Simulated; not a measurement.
# MoSi2As4 bilayer (AB) in a perpendicular field, part 2 of 5

Aim: how the MoSi2As4 bilayer (AB) screens a field along its normal, and what the field does to its bands. A positive field points along +c.

Plane-wave DFT, PBE-D3(BJ), built-in PAW (the session's first sound run).

So far. Step 2 (Relaxation): The lattice constant a goes from 3.630 to 3.558 Å.

## 3. Atoms held, field 0, start network

A sawtooth potential applies the field, turning back in the middle of the vacuum. With the dipole correction the typed value is the field outside the slab. The induced dipole is small, so the SCF threshold is tight.

The cell differs from the one that the last finished run ended in (c 72.621 → 40.945 Å).

Input file input.yaml:

```yaml
crystal:
  lattice:
    - [3.5582899548, 0.0, 0.0]
    - [-1.7791449774, 3.0815694949, 0.0]
    - [0.0, 0.0, 40.9449011942]
  atoms:
    - { symbol: As, position: [0.0, 0.0, 0.2198075887] }
    - { symbol: Si, position: [0.3333333333, 0.6666666667, 0.2474216805] }
    - { symbol: As, position: [0.3333333333, 0.6666666667, 0.3046106742] }
    - { symbol: Mo, position: [0.0, 0.0, 0.3412667822] }
    - { symbol: As, position: [0.3333333333, 0.6666666667, 0.3779422636] }
    - { symbol: Si, position: [0.3333333333, 0.6666666667, 0.435056818] }
    - { symbol: As, position: [0.0, 0.0, 0.4626702299] }
    - { symbol: As, position: [0.3333333333, 0.6666666667, 0.5373896156] }
    - { symbol: Si, position: [0.6666666667, 0.3333333333, 0.5649532468] }
    - { symbol: As, position: [0.6666666667, 0.3333333333, 0.6220808795] }
    - { symbol: Mo, position: [0.3333333333, 0.6666666667, 0.6587359439] }
    - { symbol: As, position: [0.6666666667, 0.3333333333, 0.6953900351] }
    - { symbol: Si, position: [0.6666666667, 0.3333333333, 0.7525780509] }
    - { symbol: As, position: [0.3333333333, 0.6666666667, 0.7801924113] }
kpoints:
  mp_grid: { grid: [18, 18, 1] }
  band_path:
    path: [[0, 0, 0], [0.5, 0, 0], [0.33333333, 0.33333333, 0], [0, 0, 0]]
    npoints: 16
hamiltonian:
  xc: pbe
  dispersion: d3bj
scf:
  occupations: { method: fermi_dirac, width: 0.02585 }
  convergence: { dr2_threshold: 1.0e-10 }
efield:
  axis: 3
  dipole_correction: true
  ramp_position: 0.97
  ramp_width: 0.06
  amplitude: 0
output:
  dos: { projected: true, e_range: [-6, 5] }
  bader: true
  write_potential: true
  write_density: true
  volumetric_format: npy
  elf: true
```

Command:

```
> dft run input.yaml --threads 4 --pin off --max-ram 12288MiB --backend cpu --events-out ev --progress --plain --runs-dir out
```

Numbers of over 12 decimals in the logs are rounded to 6 here.

Output:

```text
[...]
Crystal: 14 atoms, lattice volume = 448.966 Å³
Basis set: ecut = 420 eV, 8675 PW (Γ)
Bands: 99, of which v1, the nominal top of the filled ones, is band 82 counted from 1 (81 counted from 0)
Symmetry: 6 space group operations
[...]
k-points: 37 of 324 (time reversal used)
[...]
SCF iter   1: F=—  HF=-51311.596335 eV  |F-HF|=—  |Δ(HF+E_count)|=         —  Δρ=7.88e-3  dr2=2.71e0  ethr=1.77e-3  p=0.001 e·Å  D=4.97e-4 V/Å  ΔV_dip=-0.02 eV  dr2_dipole=7.18e-4  V_vac-E_F(+/−)=4.99/5.02 eV  ⟨swp⟩=7.9  Hψ=15020  notcnv=0  defer=20
efield: sawtooth ramp at fractional position 0.9700 (set: `efield.ramp_position`, or a place that a band, a saddle search or an elastic batch's reference lends), width 0.0600; the density the first Hamiltonian is built on has a dipole p = 0.001 e·Å; the dipole correction subtracts the counter field D = 4.97e-4 V/Å, which shifts the + side's vacuum level by -0.02 eV against the − side's; the planar-averaged density in the ramp window peaks in size at 1.4e-5 e/Å³
[...]
SCF iter   2: F=—  HF=-51311.521311 eV  |F-HF|=—  |Δ(HF+E_count)|=   7.50e-2  Δρ=9.29e-3  dr2=1.68e0  ethr=1.65e-3  p=-0.006 e·Å  D=-2.35e-3 V/Å  ΔV_dip=0.10 eV  dr2_dipole=6.72e-4  V_vac-E_F(+/−)=4.10/4.00 eV  ⟨swp⟩=2.7  Hψ=4694  notcnv=0  defer=377
[...]
SCF iter  16: F=-51311.364566 eV  HF=-51311.364566 eV  |F-HF|=1.53e-10  |Δ(HF+E_count)|=  1.38e-10  Δρ=5.89e-8  dr2=2.21e-11  ethr=1.00e-12  p=-0.002 e·Å  D=-9.76e-4 V/Å  ΔV_dip=0.04 eV  dr2_dipole=1.48e-12  V_vac-E_F(+/−)=4.48/4.44 eV  ⟨swp⟩=12.4  Hψ=12274  notcnv=0
SCF 1 converged in 16 iterations: F = -51311.364566 eV  dr2 = 2.21e-11
[...]
NSCF: frozen V_eff on 49 k-points
efield: sawtooth ramp at fractional position 0.9700 (kept from the solve that this one continues, or follows in the run), width 0.0600; the density the first Hamiltonian is built on has a dipole p = -0.002 e·Å; the dipole correction subtracts the counter field D = -9.76e-4 V/Å, which shifts the + side's vacuum level by +0.04 eV against the − side's; the planar-averaged density in the ramp window peaks in size at 9.1e-7 e/Å³
[...]
SCF converged after 16 iterations
Free energy (F): -51311.364566 eV
[...]
Internal energy: -51311.364566 eV  (E = F + TS)
E sigma→0 (E₀):  -51311.364566 eV
Entropy (-TS):   -0.000000 eV (-0.000 meV/atom)
Fermi energy:    4.983358 eV
Dipole field:    D = -0.000975 V/Å  (p = -0.002420 e·Å, saw-weighted, corrected)
Work function:   Φ+ = 4.4781 eV   Φ− = 4.4382 eV
Levels:          The Fermi level and band energies are counted from a zero that moves with the ramp; work functions are not
[...]
--- Band table (eV; the first three rows and the last of 37) ---
  k-point 0: bands = [... 78 lower, 4.1778, 4.1778, 4.2060, 4.6672, 7.3141, 7.3141, 7.3609, 7.3609, ... 13 higher]
  k-point 1: bands = [... 78 lower, 4.0512, 4.0885, 4.2529, 4.6349, 7.1521, 7.1929, 7.3143, 7.3907, ... 13 higher]
  k-point 2: bands = [... 78 lower, 3.8617, 3.8660, 4.2221, 4.5120, 6.7880, 6.8490, 6.8956, 7.0941, ... 13 higher]
  k-point 36: bands = [... 78 lower, 3.5671, 3.6075, 4.4633, 4.5145, 5.3142, 5.3529, 5.6088, 5.6707, ... 13 higher]
--- Bader charges: 14 sites ---
  site symbol  charge [e]  shift [e]
     0     As     -0.8109     0.0119
     1     Si      1.1060     0.0157
     2     As     -0.6679     0.0034
     3     Mo      0.7455     0.0008
     4     As     -0.6708     0.0038
     5     Si      1.1078     0.0161
     6     As     -0.8093     0.0119
     7     As     -0.8115     0.0121
     8     Si      1.1100     0.0163
     9     As     -0.6716     0.0037
    10     Mo      0.7452     0.0008
    11     As     -0.6677     0.0034
    12     Si      1.1061     0.0157
    13     As     -0.8109     0.0119
  estimated error of the sums over rays = 7.1e-4 e
```

The job ended after 2 min (4 threads of Intel Xeon Platinum 8375C at 2.90GHz (Ice Lake), shared host; peak memory 2.6 GiB).

The column dr2 measures how far the density is from self-consistency, as an energy; F and HF (Harris–Foulkes) agree once it is small.

Numbers from this step:

```yaml
dipole_along_the_normal: -0.002420 e·Å
gap_along_the_path: 0.6471 eV
smallest_direct_gap_along_the_path: 0.7997 eV
step_between_the_vacuum_levels: 0.03994 eV
ionisation_energy_upper_face: 4.794 eV
electron_affinity_upper_face: 4.147 eV
ionisation_energy_lower_face: 4.754 eV
gap_the_smaller_of_path_and_mesh: 0.6471 eV
```

Running mean over a fixed 2.7 Å (it still follows the layers) of the planar mean; the ramp of the sawtooth is left out. Table of electron's electrostatic potential energy less the Fermi level by z:

```csv
z (Å),electron's electrostatic potential energy less the Fermi level (eV)
4,4.44
5,4.43
6,4.38
7,3.50
8,0.652
9,-4.41
10,-5.42
11,-4.03
12,-2.16
13,-6.79
14,-8.37
15,-6.55
16,-2.11
17,-4.20
18,-5.53
19,-4.23
20,-0.0636
21,-0.130
22,-4.44
23,-5.41
24,-4.01
25,-2.12
26,-6.77
27,-8.33
28,-6.52
29,-2.04
30,-4.15
31,-5.46
32,-4.12
33,0.904
34,3.67
35,4.43
36,4.48
37,4.48
```

The density of states has structure finer than the step of the table below, so its rows give means over 0.2 eV, whole bins alone (the curve runs from -6 to 2.33 eV). Peaks (eV: height): -4.81: 13.4, -2.88: 15.5, -2.58: 16.8, -2.31: 17.5, -2.06: 16.9, -1.95: 14.7, -1.67: 15.0.

Table of density of states by energy, zero at the Fermi level of the run, which the smearing sets inside the gap; means over each step:

| energy (eV) | density of states (states/eV a cell) |
| --- | --- |
| -5.8 | 1.27 |
| -5.6 | 1.69 |
| -5.4 | 8.75 |
| -5.2 | 6.49 |
| -5.0 | 6.65 |
| -4.8 | 9.46 |
| -4.6 | 6.55 |
| -4.4 | 7.07 |
| -4.2 | 7.67 |
| -4.0 | 6.63 |
| -3.8 | 7.50 |
| -3.6 | 8.04 |
| -3.4 | 9.27 |
| -3.2 | 7.61 |
| -3.0 | 11.5 |
| -2.8 | 12.4 |
| -2.6 | 12.6 |
| -2.4 | 13.4 |
| -2.2 | 10.3 |
| -2.0 | 13.3 |
| -1.8 | 11.2 |
| -1.6 | 12.3 |
| -1.4 | 5.64 |
| -1.2 | 8.87 |
| -1.0 | 8.07 |
| -0.8 | 4.41 |
| -0.6 | 1.79 |
| -0.4 | 0.527 |
| -0.2 | 0.00345 |
| 0.0 | 0 |
| 0.2 | 0 |
| 0.4 | 1.91 |
| 0.6 | 3.37 |
| 0.8 | 5.74 |
| 1.0 | 9.12 |
| 1.2 | 10.2 |
| 1.4 | 9.62 |
| 1.6 | 10.3 |
| 1.8 | 9.69 |
| 2.0 | 9.79 |
| 2.2 | 9.99 |

Projected DOS per atom over height of the atomic layer and energy from the Fermi level. Layers: As Si As Mo As Si As As Si As Mo As Si As from below.

Values in states/eV, 22 rows by 14 columns, each cell a mean:
```
0.54 0.72 0.54 1.04 0.57 0.66 0.51 0.51 0.68 0.60 1.07 0.53 0.70 0.53
0.44 0.52 0.56 1.34 0.57 0.55 0.48 0.51 0.54 0.56 1.44 0.58 0.53 0.47
0.58 0.61 0.51 1.50 0.43 0.49 0.43 0.41 0.47 0.41 1.53 0.47 0.60 0.57
0.29 0.29 0.34 2.51 0.36 0.39 0.34 0.29 0.34 0.33 2.41 0.31 0.23 0.23
0.10 0.16 0.15 1.11 0.17 0.22 0.14 0.12 0.19 0.15 1.04 0.14 0.15 0.09
0.01 0.02 0.03 0.29 0.03 0.02 0.01 0.01 0.02 0.02 0.19 0.02 0.01 0.01
0.00 0.00 0.00 0.00 0.00 0.00 0.00 0.00 0.00 0.00 0.00 0.00 0.00 0.00
0.01 0.01 0.02 0.30 0.05 0.02 0.05 0.06 0.02 0.06 0.41 0.03 0.01 0.01
0.18 0.10 0.31 1.61 0.32 0.09 0.16 0.18 0.10 0.35 1.72 0.35 0.11 0.21
0.40 0.20 0.40 1.76 0.38 0.20 0.41 0.43 0.20 0.39 1.58 0.41 0.21 0.43
0.60 0.25 0.70 1.42 0.82 0.31 0.85 0.90 0.34 0.85 1.67 0.79 0.28 0.68
0.99 0.31 1.10 1.59 0.91 0.34 0.81 0.85 0.34 0.96 1.54 1.04 0.31 0.98
1.34 0.51 0.82 1.52 0.84 0.42 0.83 0.81 0.44 0.85 1.48 0.85 0.54 1.37
1.13 0.57 0.81 1.18 0.74 0.58 1.04 1.03 0.58 0.70 1.11 0.82 0.58 1.14
0.73 0.50 0.63 0.75 0.67 0.48 0.81 0.76 0.48 0.62 0.73 0.57 0.47 0.66
0.60 0.46 0.54 0.79 0.62 0.45 0.70 0.68 0.46 0.61 0.81 0.54 0.47 0.58
0.48 0.43 0.47 0.69 0.48 0.43 0.53 0.53 0.41 0.47 0.65 0.46 0.41 0.47
0.44 0.36 0.67 0.75 0.69 0.37 0.49 0.47 0.35 0.69 0.73 0.66 0.36 0.43
0.46 0.53 0.75 0.61 0.63 0.46 0.48 0.50 0.49 0.69 0.64 0.80 0.55 0.47
0.36 0.43 0.67 0.45 0.68 0.42 0.37 0.38 0.42 0.63 0.41 0.61 0.43 0.36
0.37 0.46 0.50 0.44 0.56 0.58 0.51 0.46 0.51 0.50 0.40 0.45 0.40 0.32
0.10 0.08 0.06 0.02 0.08 0.10 0.09 0.12 0.12 0.10 0.03 0.08 0.10 0.13
```
Columns: height of the atomic layer (Å) from 9 to 31.9 (not evenly spaced); rows upwards: energy from the Fermi level (eV) from -5.96 to 2.32.

Electronic bands along the path, in eV, zero at the Fermi level of the run, which the smearing sets inside the gap:

```csv
point,band 79,band 80,band 81,band 82,band 83,band 84,band 85,band 86
Γ,-0.81,-0.81,-0.78,-0.32,2.33,2.33,2.38,2.38
halfway,-1.78,-1.55,-1.15,-1.10,1.05,1.29,1.36,1.72
M,-1.60,-1.56,-0.92,-0.88,0.86,0.92,1.02,1.06
halfway,-1.80,-1.65,-0.86,-0.82,0.53,0.61,0.84,0.89
K,-1.42,-1.38,-0.52,-0.47,0.33,0.37,0.63,0.69
halfway,-1.64,-1.53,-1.20,-1.16,1.22,1.31,1.47,1.54
Γ,-0.81,-0.81,-0.78,-0.32,2.33,2.33,2.38,2.38
```

ELF in the ca plane at fractional y = 0.667, with atoms of Si and As and Mo within 0.2 Å of it. It is the smooth field of the valence electrons, not physical close to the nuclei.

Ten even steps from '0' (0.01) to '9' (0.88), each cell a mean:
```
66677400123567644456775323577654446765321100
56677510012456554456776434677654445654210000
77666301345677643356774222477653346776554320
98642115777777631135642343246531136777778874
66420038874466520013324787423310025664479997
23310049852145410012227747722210014542259998
35310048862245420012226767622210024542269998
87531016886677521024433676334420125776689986
87654102666788642246763222367642246887677642
```
Columns run along c (16.0 Å, from fractional 0.45 to 0.84 of the cell), rows up along a (3.6 Å). Atoms in or near the plane, at fractional coordinates: As at (0.54, 0.33), Mo at (0.66, 0.33), As at (0.78, 0.33).

Electrostatic potential energy in the ca plane at fractional y = 0.667, with atoms of Si and As and Mo within 0.2 Å of it. With pseudopotentials it is smooth inside the atoms' cores, unlike the true potential.

Values in eV, 5 rows by 16 columns, each cell a mean:
```
  9   9   8   1   2   7   8   6  -2   0   7   8   6   0   3   8
  9   9   9   4   1   3   6   2   1   2   2   6   2   1   5   8
  9   9   9   6 -20 -23  -4  -3  -1  -3  -3  -3 -29 -11   7   6
  9   9   9   6 -28 -31  -6   4  -2  -4   4  -7 -38 -18   7   6
  9   9   9   5  -4  -4   2  -5   2   0  -5   3  -7  -1   6   8
```
Columns run along c (16.0 Å, from fractional 0.13 to 0.52 of the cell; values clipped at the 3rd and 97th percentile), rows up along a (3.6 Å). Atoms in or near the plane, at fractional coordinates: Si at (0.25, 0.33), As at (0.30, 0.33), As at (0.38, 0.33), Si at (0.44, 0.33).

Valence density in the ca plane at fractional y = 0.667, with atoms of Si and As and Mo within 0.2 Å of it. It is the smooth field of the valence electrons, not physical close to the nuclei.

Values in e/Å³, 5 rows by 16 columns, each cell a mean:
```
 0  0  0  0  0  0  0  0  0  0  0  0  0  0  0  0
 0  0  0  0  0  0  0  0  0  0  0  0  0  0  0  0
 0  0  0  0  0  0  1  6  0  1  6  1  0  0  0  0
 0  0  0  0  0  0  2 13  1  1 13  1  0  0  0  0
 0  0  0  0  0  0  0  1  0  0  1  0  0  0  0  0
```
Columns run along c (16.0 Å, from fractional 0.13 to 0.52 of the cell), rows up along a (3.6 Å). Atoms in or near the plane, at fractional coordinates: Si at (0.25, 0.33), As at (0.30, 0.33), As at (0.38, 0.33), Si at (0.44, 0.33).

The gap is 0.65 eV, with the valence edge 4.79 eV and the conduction edge 4.15 eV under the upper vacuum level.

## 4. Atoms held, field 0.03 V/Å

Changes to input.yaml since step 3:

```diff
@@ -36,6 +36,4 @@
   ramp_width: 0.06
-  amplitude: 0
+  amplitude: 0.03
 output:
-  dos: { projected: true, e_range: [-6, 5] }
-  bader: true
   write_potential: true
@@ -43,2 +41 @@
   volumetric_format: npy
-  elf: true
```

Output:

```text
[...]
Crystal: 14 atoms, lattice volume = 448.966 Å³
Basis set: ecut = 420 eV, 8675 PW (Γ)
Bands: 99, of which v1, the nominal top of the filled ones, is band 82 counted from 1 (81 counted from 0)
Symmetry: 6 space group operations
[...]
k-points: 37 of 324 (time reversal used)
[...]
k-point 0: bands = [... 78 lower, 4.1962, 4.1962, 4.2056, 4.6683, 7.3005, 7.3005, 7.3743, 7.3743, ... 13 higher]
  k-point 1: bands = [... 78 lower, 4.0506, 4.1055, 4.2521, 4.6365, 7.1369, 7.2070, 7.3056, 7.3793, ... 13 higher]
  k-point 2: bands = [... 78 lower, 3.8687, 3.8761, 4.2206, 4.5143, 6.7805, 6.8415, 6.9075, 7.0968, ... 13 higher]
  k-point 36: bands = [... 78 lower, 3.5505, 3.6241, 4.4481, 4.5297, 5.2989, 5.3681, 5.6203, 5.6553, ... 13 higher]
[key lines of the parts left out:]
SCF converged after 20 iterations
Free energy (F): -51311.365147 eV
Fermi energy:    4.978655 eV
Dipole field:    D = 0.016575 V/Å  (p = 0.041125 e·Å, saw-weighted, corrected)
```

Run time: 91 s. Hardware: 4 threads; peak memory 2.3 GiB; 6 min of CPU time.

The dipole is 0.0411 e·Å, 0.0435 e·Å from its value without field, and the gap 0.631 eV.

## 5. Atoms held, field -0.03 V/Å

Changes to input.yaml since step 4:

```diff
@@ -36,3 +36,3 @@
   ramp_width: 0.06
-  amplitude: 0.03
+  amplitude: -0.03
 output:
```

Output:

```text
[...]
Crystal: 14 atoms, lattice volume = 448.966 Å³
Basis set: ecut = 420 eV, 8675 PW (Γ)
Bands: 99, of which v1, the nominal top of the filled ones, is band 82 counted from 1 (81 counted from 0)
Symmetry: 6 space group operations
[...]
k-points: 37 of 324 (time reversal used)
[...]
k-point 0: bands = [... 78 lower, 4.1670, 4.1670, 4.2063, 4.6666, 7.3244, 7.3244, 7.3504, 7.3504, ... 13 higher]
  k-point 1: bands = [... 78 lower, 4.0566, 4.0793, 4.2534, 4.6341, 7.1650, 7.1798, 7.3188, 7.3861, ... 13 higher]
  k-point 2: bands = [... 78 lower, 3.8548, 3.8643, 4.2231, 4.5108, 6.7914, 6.8509, 6.8915, 7.0928, ... 13 higher]
  k-point 36: bands = [... 78 lower, 3.5836, 3.5910, 4.4785, 4.4993, 5.3294, 5.3376, 5.5969, 5.6861, ... 13 higher]
[key lines of the parts left out:]
SCF converged after 21 iterations
Free energy (F): -51311.365292 eV
Fermi energy:    4.985459 eV
Dipole field:    D = -0.018524 V/Å  (p = -0.045962 e·Å, saw-weighted, corrected)
```

Run time: 82 s. Hardware: 4 threads; peak memory 2.3 GiB.

The dipole is -0.0460 e·Å, -0.0435 e·Å from its value without field, and the gap 0.663 eV.

## 6. Atoms held, field 0.15 V/Å

Changes to input.yaml since step 5:

```diff
@@ -36,3 +36,3 @@
   ramp_width: 0.06
-  amplitude: -0.03
+  amplitude: 0.15
 output:
```

Output:

```text
[...]
Crystal: 14 atoms, lattice volume = 448.966 Å³
Basis set: ecut = 420 eV, 8675 PW (Γ)
Bands: 99, of which v1, the nominal top of the filled ones, is band 82 counted from 1 (81 counted from 0)
Symmetry: 6 space group operations
[...]
k-points: 37 of 324 (time reversal used)
[...]
k-point 0: bands = [... 78 lower, 4.2035, 4.2803, 4.2803, 4.6791, 7.2400, 7.2400, 7.3274, 7.3957, ... 13 higher]
  k-point 1: bands = [... 78 lower, 4.0719, 4.1876, 4.2488, 4.6499, 7.0707, 7.2354, 7.2819, 7.3190, ... 13 higher]
  k-point 2: bands = [... 78 lower, 3.8874, 3.9529, 4.2115, 4.5327, 6.7224, 6.8088, 6.9705, 7.1194, ... 13 higher]
  k-point 36: bands = [... 78 lower, 3.4851, 3.6909, 4.3867, 4.5896, 5.2373, 5.4283, 5.5928, 5.6600, ... 13 higher]
[key lines of the parts left out:]
SCF converged after 23 iterations
Free energy (F): -51311.380533 eV
Fermi energy:    4.955785 eV
Dipole field:    D = 0.086782 V/Å  (p = 0.215318 e·Å, saw-weighted, corrected)
```

It took 87 s on 4 threads; peak memory 2.3 GiB; 5.7 min of CPU time.

The dipole is 0.215 e·Å, 0.218 e·Å from its value without field, and the gap 0.558 eV.

## 7. Atoms held, field 0.25 V/Å

Changes to input.yaml since step 6:

```diff
@@ -36,3 +36,3 @@
   ramp_width: 0.06
-  amplitude: 0.15
+  amplitude: 0.25
 output:
```

Output:

```text
[...]
Crystal: 14 atoms, lattice volume = 448.966 Å³
Basis set: ecut = 420 eV, 8675 PW (Γ)
Bands: 99, of which v1, the nominal top of the filled ones, is band 82 counted from 1 (81 counted from 0)
Symmetry: 6 space group operations
[...]
k-points: 37 of 324 (time reversal used)
[...]
k-point 0: bands = [... 78 lower, 4.2016, 4.3527, 4.3527, 4.6948, 7.1866, 7.1866, 7.2435, 7.3681, ... 13 higher]
  k-point 1: bands = [... 78 lower, 4.0951, 4.2475, 4.2593, 4.6688, 7.0106, 7.1951, 7.2655, 7.3178, ... 13 higher]
  k-point 2: bands = [... 78 lower, 3.9058, 4.0227, 4.2032, 4.5575, 6.6583, 6.7810, 7.0213, 7.1508, ... 13 higher]
  k-point 36: bands = [... 78 lower, 3.4316, 3.7470, 4.3349, 4.6386, 5.1855, 5.4775, 5.5400, 5.6824, ... 13 higher]
[key lines of the parts left out:]
SCF converged after 21 iterations
Free energy (F): -51311.409326 eV
Fermi energy:    4.939745 eV
Dipole field:    D = 0.145321 V/Å  (p = 0.360561 e·Å, saw-weighted, corrected)
```

Wall time 84 s (4 threads); peak memory 2.3 GiB; 5.5 min of CPU time.

The dipole is 0.361 e·Å, 0.363 e·Å from its value without field, and the gap 0.491 eV.

## 8. Single point, field -0.25 V/Å

Changes to input.yaml since step 7:

```diff
@@ -36,4 +36,6 @@
   ramp_width: 0.06
-  amplitude: 0.25
+  amplitude: -0.25
 output:
+  dos: { projected: true, e_range: [-6, 5] }
+  bader: true
   write_potential: true
@@ -41 +43,2 @@
   volumetric_format: npy
+  elf: true
```

Output:

```text
[...]
Crystal: 14 atoms, lattice volume = 448.966 Å³
Basis set: ecut = 420 eV, 8675 PW (Γ)
Bands: 99, of which v1, the nominal top of the filled ones, is band 82 counted from 1 (81 counted from 0)
Symmetry: 6 space group operations
[...]
k-points: 37 of 324 (time reversal used)
[...]
2     As     -0.6714     0.0037
     3     Mo      0.7455     0.0008
     4     As     -0.6675     0.0033
     5     Si      1.1098     0.0158
     6     As     -0.8218     0.0121
     7     As     -0.7988     0.0119
     8     Si      1.1074     0.0164
     9     As     -0.6745     0.0041
    10     Mo      0.7451     0.0008
    11     As     -0.6641     0.0031
    12     Si      1.1084     0.0157
    13     As     -0.8317     0.0121
  estimated error of the sums over rays = 7.3e-4 e
[key lines of the parts left out:]
SCF converged after 23 iterations
Free energy (F): -51311.410533 eV
Fermi energy:    4.947578 eV
Dipole field:    D = -0.147244 V/Å  (p = -0.365332 e·Å, saw-weighted, corrected)
```

The job ended after 2.1 min (4 threads; peak memory 2.6 GiB; 8.2 min of CPU time).

The dipole is -0.365 e·Å, -0.363 e·Å from its value without field, and the gap 0.542 eV.

(Continued in part 3 of 5.)

[Logs are printed without paths, hosts, clocks, repeated set-up lines and the standing remarks that a program may print on its own settings, such as how far it seeks lower states.]

[Hosts, paths, dates, database ids (printed as entryN), source tags and the programs' standing remarks are cut or masked in the printed files.]

[Maps of the electrostatic potential energy from the program leave out the sawtooth potential of an applied field or a dipole correction, so their vacuum need not be flat; planar profiles and work functions include it.]

[The density of states shown here was stored with 400 of the rows of the run's finer table, so its peaks can read low, often by over a quarter, or be missed, and its means over a window can be off by a tenth or more.]
